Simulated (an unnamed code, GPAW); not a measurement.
# Geometry or basis: what sets the conductance of bicyclo[2.2.2]octane-1,4-dithiol between two Au chains

Aim: the conductance of bicyclo[2.2.2]octane-1,4-dithiol between two Au chains after relaxation, and whether geometry, basis or functional moves it most.

Program: GPAW 26.7.0 and the unnamed code. Level of theory: unnamed-code plane waves; relaxation of the junction with the lead ends held; PAW set soft_1, in the first sound run; inputs show where later runs differ. Results are calculated unless marked as measured.

Report form: the programs' logs are mostly left out.

## Step 1: Starting point

The cell holds 34 atoms: 12 Au, 2 S, 12 H and 8 C. Cell: a = 11.386 Å, b = 12.183 Å, c = 37.382 Å, α = 90.0°, β = 90.0°, γ = 90.0°. Regions: left lead, 6 atoms (6 Au); channel, 22 atoms (2 S, 12 H and 8 C); right lead, 6 atoms (6 Au). Vacuum lies along a and b. The structure is stacked along c, and the current runs across the ab planes.

## Step 2: Relaxing the atoms

Transmission follows bond lengths closely, so the atoms between the held lead ends are relaxed first, from a slightly shaken start that lets symmetry break.

Input file input.yaml:

```yaml
crystal:
  lattice:
    - [11.3858505943, 0.0, 0.0]
    - [0.0, 12.1832898042, 0.0]
    - [0.0, 0.0, 37.3823468769]
  atoms:
    - { symbol: Au, position: [0.5, 0.5, 0.0347757728] }
    - { symbol: Au, position: [0.5, 0.5, 0.1043273183] }
    - { symbol: Au, position: [0.5, 0.5, 0.1738788638] }
    - { symbol: Au, position: [0.5, 0.5, 0.2434304093] }
    - { symbol: Au, position: [0.4998948045, 0.4969029628, 0.3150476543] }
    - { symbol: Au, position: [0.501269465, 0.5015846622, 0.3823666354] }
    - { symbol: S, position: [0.3804171677, 0.5896961884, 0.4249161082] }
    - { symbol: H, position: [0.6270900092, 0.6096990013, 0.4480324884] }
[... 22 atom lines left out ...]
    - { symbol: Au, position: [0.5, 0.5, 0.7565695907] }
    - { symbol: Au, position: [0.5, 0.5, 0.8261211362] }
    - { symbol: Au, position: [0.5, 0.5, 0.8956726817] }
    - { symbol: Au, position: [0.5, 0.5, 0.9652242272] }
kpoints:
  mp_grid: { grid: [1, 1, 2] }
hamiltonian:
  xc: pbe
  pseudopotentials: { kind: paw, paw: { folder: soft_1 } }
scf:
  occupations: { method: fermi_dirac, width: 0.1 }
relax:
  f_tol: 0.03
  max_steps: 80
  constraints: [{ sites: [0, 1, 2, 3, 30, 31, 32, 33] }]
```

On the command line:

```console
> dft run input.yaml --threads 4 --pin off --max-ram 8192MiB --backend cpu --events-out ev --progress --plain --runs-dir out
```

The job ended after 5.8 min (4 threads of Intel Xeon 6975P-C (Granite Rapids), shared host; peak memory 5.4 GiB; 22 min of CPU time).

The steps of the relaxation:

```
step  energy less that of the first step (eV)  largest force component (eV/Å)
   1                                   0.0000                          2.4274
   2                                  -0.6944                          1.1041
   3                                  -0.8903                          0.3546
   4                                  -1.0060                          0.1588
   5                                  -1.1114                          0.1403
   6                                  -1.2002                          0.1253
   7                                  -1.2749                          0.1169
   8                                  -1.3264                          0.1467
   9                                  -1.3537                          0.1086
  10                                  -1.3674                          0.0430
  11                                  -1.3717                          0.0817
  12                                  -1.3737                          0.0691
  13                                  -1.3771                          0.0205
  14                                  -1.3771                          0.0205
  15                                  -1.3795                          0.0372
  16                                  -1.3806                          0.0444
  17                                  -1.3815                          0.0363
  18                                  -1.3829                          0.0235
  19                                  -1.3841                          0.0320
  20                                  -1.3851                          0.0268
  21                                  -1.3852                          0.0202
```

The atoms that moved most (Å):

```
atom      dx      dy      dz  length
 Au5   0.183   1.071  -0.278   1.121
Au30  -0.179   1.026   0.234   1.068
 H21  -0.010  -0.667   0.116   0.677
Au29   0.464   0.242   0.416   0.669
 H20  -0.034  -0.656   0.061   0.660
 C13   0.024  -0.644  -0.062   0.647
 C19   0.004  -0.643   0.058   0.646
 H17   0.037  -0.636  -0.101   0.645
```

This step gave:

| Property | Result |
| --- | --- |
| free energy | -161802.0802 eV |
| smearing term TS | 0.5191 eV |
| symmetry operations | 1 |

The relaxation lowered the energy of the cell by 1.39 eV.

## Step 3: Plane waves, PBE

Plane waves give the reference curve, free of the bias of atom-centred orbitals.

This step: unnamed-code plane waves; Landauer transmission by layers, zero bias; PAW set soft_1 (unnamed code).

Input file input.yaml:

```yaml
crystal:
  lattice:
    - [11.3858505943, 0.0, 0.0]
    - [0.0, 12.1832898042, 0.0]
    - [0.0, 0.0, 37.3823468769]
  atoms:
    - { symbol: Au, position: [0.5, 0.5, 0.0347757728] }
    - { symbol: Au, position: [0.5, 0.5, 0.1043273183] }
    - { symbol: Au, position: [0.5, 0.5, 0.1738788638] }
    - { symbol: Au, position: [0.5, 0.5, 0.2434304093] }
    - { symbol: Au, position: [0.5159352794, 0.5847710828, 0.3076238153] }
    - { symbol: Au, position: [0.4607286917, 0.51890267, 0.3717808698] }
    - { symbol: S, position: [0.3699261841, 0.5393545077, 0.4251395398] }
    - { symbol: H, position: [0.6291990671, 0.557496624, 0.4472873246] }
[... 22 atom lines left out ...]
    - { symbol: Au, position: [0.5, 0.5, 0.7565695907] }
    - { symbol: Au, position: [0.5, 0.5, 0.8261211362] }
    - { symbol: Au, position: [0.5, 0.5, 0.8956726817] }
    - { symbol: Au, position: [0.5, 0.5, 0.9652242272] }
kpoints:
  mp_grid: { grid: [1, 1, 2] }
hamiltonian:
  xc: pbe
  pseudopotentials: { kind: paw, paw: { folder: soft_1 } }
scf:
  occupations: { method: fermi_dirac, width: 0.1 }
output:
  transmission:
    leads: [[0, 1]]
    e_range: [-2, 2]
    de: 0.025
    kmesh: [1, 1]
    reduced_basis: true
  write_potential: true
  write_density: true
  volumetric_format: npy
```

Elapsed: 3.1 h, on 4 threads; peak memory 5.7 GiB; 9.5 h of CPU time.

Numbers from this step:

| Quantity | Value |
| --- | --- |
| free energy | -161802.0800 eV |
| lead level | 0 eV from the Fermi level |
| transmission at the Fermi level (one spin) | 0.02939 |
| open channels of the lead at the Fermi level (one spin) | 1 |
| step of the potential along the lead | 42.2 meV |
| offset of the lead | 0 Å |
| filling of the lead less its bulk value, in size | 93.9 meV |
| conductance | 0.08898 G₀ |

One spin. Transmission, zone mean against energy, zero at the Fermi level:

```
energy (eV)  transmission, zone mean
     -2.000                     1.05
     -1.900                    0.759
     -1.825                    1.000
     -1.800                    0.844
     -1.700                   0.0571
     -1.600                   0.0234
     -1.500                   0.0107
     -1.450                    0.680
     -1.400                    0.312
     -1.300                    0.541
     -1.200                    0.311
     -1.125                    0.534
     -1.100                    0.411
     -1.000                    0.113
     -0.900                    0.167
     -0.800                   0.0881
     -0.700                   0.0288
     -0.600                   0.0105
     -0.500                  0.00705
     -0.400                   0.0320
     -0.300                    0.310
     -0.200                    0.842
     -0.175                    0.847
     -0.100                    0.715
      0.000                   0.0294
      0.100                   6.4e-4
      0.200                   1.3e-5
      0.300                   1.0e-4
      0.400                   1.2e-4
      0.500                   9.4e-5
      0.600                   6.6e-5
      0.700                   4.2e-5
      0.800                   2.4e-5
      0.900                   1.2e-5
      1.000                   4.5e-6
      1.100                   6.4e-7
      1.200                   2.4e-7
      1.300                   3.2e-6
      1.400                   9.8e-6
      1.500                   2.1e-5
      1.600                   3.7e-5
      1.700                   6.1e-5
      1.800                   9.4e-5
      1.900                   1.4e-4
      2.000                   2.1e-4
```

One spin. Table of open channels, zone mean by energy, zero at the Fermi level:

```
energy (eV)  open channels, zone mean
     -2.000                         3
     -1.800                         3
     -1.600                         3
     -1.400                         5
     -1.200                         5
     -1.000                         6
     -0.800                         4
     -0.600                         4
     -0.400                         4
     -0.200                         3
      0.000                         1
      0.200                         1
      0.400                         1
      0.600                         1
      0.800                         1
      1.000                         1
      1.200                         1
      1.400                         1
      1.600                         1
      1.800                         1
      2.000                         1
```

Crystal 0, spin -, k parallel (0, 0); distinct values, listed up to 1.5 1/Å. The Im kz of the slowest decaying states by energy, zero at the Fermi level:

```
energy (eV)  decay 1 (Å⁻¹)  decay 2 (Å⁻¹)  decay 3 (Å⁻¹)  decay 4 (Å⁻¹)
    -2.0000          0.627          0.717           1.43           1.43
    -1.7500          0.538          0.554           1.40           1.41
    -1.5000          0.247          0.247          0.426           1.38
    -1.2500          0.265           1.36           1.36           1.39
    -1.0000           1.33           1.34           1.37           1.44
    -0.7500          0.387          0.387           1.31           1.31
    -0.5000          0.582           1.29           1.29           1.32
    -0.2500          0.700           1.26           1.27           1.29
     0.0000          0.119          0.120          0.246          0.785
     0.2500          0.209          0.209          0.355          0.851
     0.5000          0.262          0.262          0.435          0.904
     0.7500          0.299          0.299          0.497          0.948
     1.0000          0.326          0.326          0.547          0.985
     1.2500          0.345          0.345          0.590           1.02
     1.5000          0.358          0.358          0.625           1.04
     1.7500          0.366          0.366          0.656           1.05
     2.0000          0.369          0.369          0.682           1.03
```

Crystal 0, spin -, k parallel (0, 0). Table of Re kz of states that move upwards by energy, zero at the Fermi level:

```
energy (eV)  channel 1 (Å⁻¹)  channel 2 (Å⁻¹)  channel 3 (Å⁻¹)  channel 4 (Å⁻¹)  channel 5 (Å⁻¹)  channel 6 (Å⁻¹)
    -2.0000           -0.695           -0.695            0.643                -                -                -
    -1.7500           -0.615           -0.615            0.679                -                -                -
    -1.5000           -0.541           -0.541            0.716                -                -                -
    -1.2500           -0.470           -0.469            0.509            0.509            0.757                -
    -1.0000           -0.399           -0.398            0.209            0.804            0.890            0.890
    -0.7500           -0.325           -0.325            0.398            0.866                -                -
    -0.5000           -0.245           -0.244            0.517            0.954                -                -
    -0.2500           -0.142           -0.142            0.605             1.14                -                -
     0.0000            0.671                -                -                -                -                -
     0.2500            0.722                -                -                -                -                -
     0.5000            0.763                -                -                -                -                -
     0.7500            0.797                -                -                -                -                -
     1.0000            0.828                -                -                -                -                -
     1.2500            0.856                -                -                -                -                -
     1.5000            0.883                -                -                -                -                -
     1.7500            0.907                -                -                -                -                -
     2.0000            0.931                -                -                -                -                -
```

The electrostatic potential energy of an electron (with the applied field's), less the Fermi level, planar mean oscillates, so the rows of the table below give means over windows of 2.54 Å about each position, cut where the curve ends. Its first 14 maxima inside the range that stand out by 2 % of the span (Å: eV): 2.5: 6.14, 5.2: 6.10, 7.8: 6.04, 10.3: 5.83, 12.7: 5.67, 15.0: 5.43, 16.6: 4.84, 19.1: 3.68, 20.8: 4.84, 22.4: 5.44, 24.7: 5.67, 27.1: 5.83, 29.6: 6.04, 32.1: 6.10. Its first 14 minima: 1.3: 5.23, 3.9: 5.20, 6.6: 5.18, 9.1: 5.04, 11.5: 4.91, 13.9: 4.72, 16.1: 4.76, 17.8: 3.59, 19.6: 3.58, 21.2: 4.76, 23.5: 4.72, 25.9: 4.91, 28.3: 5.04, 30.8: 5.18.

The electrostatic potential energy of an electron (with the applied field's), less the Fermi level, planar mean by z; means over each step:

```
z (Å)  electrostatic potential energy of an electron (with the applied field's), less the Fermi level, planar mean (eV)
 1.27                                                                                                              5.68
 3.81                                                                                                              5.66
 6.35                                                                                                              5.62
 8.89                                                                                                              5.51
11.43                                                                                                              5.35
13.97                                                                                                              5.14
16.51                                                                                                              4.52
19.05                                                                                                              3.68
21.59                                                                                                              4.96
24.13                                                                                                              5.18
26.67                                                                                                              5.36
29.21                                                                                                              5.57
31.75                                                                                                              5.65
34.29                                                                                                              5.68
36.83                                                                                                              5.55
```

The valence density, planar mean oscillates, so the rows of the table below give means over windows of 2.54 Å about each position, cut where the curve ends. Its maxima inside the range that stand out by 2 % of the span (Å: e/Å³): 1.3: 0.124, 3.9: 0.124, 6.4: 0.123, 9.1: 0.124, 11.5: 0.125, 13.9: 0.125, 17.9: 0.0888, 19.4: 0.0886, 23.5: 0.125, 25.9: 0.125, 28.3: 0.124, 31.0: 0.123, 33.5: 0.124, 36.0: 0.124. Its minima: 2.5: 0.00902, 5.2: 0.00883, 7.8: 0.00895, 10.3: 0.0114, 12.7: 0.0115, 15.0: 0.0183, 18.7: 0.0837, 22.4: 0.0181, 24.7: 0.0115, 27.1: 0.0114, 29.6: 0.00894, 32.1: 0.00883, 34.8: 0.00902.

Valence density, planar mean against z; means over each step:

```
z (Å)  valence density, planar mean (e/Å³)
 1.27                               0.0537
 3.81                               0.0537
 6.35                               0.0538
 8.89                               0.0539
11.43                               0.0547
13.97                               0.0560
16.51                               0.0462
19.05                               0.0840
21.59                               0.0309
24.13                               0.0571
26.67                               0.0582
29.21                               0.0520
31.75                               0.0522
34.29                               0.0524
36.83                               0.0706
```

The largest of the program's own error estimates on the conductance is 514 %. T at the Fermi level is 0.0294; the potential still steps by 42.2 meV from one lead period to the next, more than the program accepts for a lead, so the cell is too short for a firm reference, and the program's own error estimates apply.

(Part 1 of 3 ends here.)

[Logs are printed without paths, hosts, clocks, repeated set-up lines and the standing remarks that a program may print on its own settings, such as how far it seeks lower states.]

[Hosts, paths, dates, database ids (printed as entryN), source tags and the programs' standing remarks are cut or masked in the printed files.]
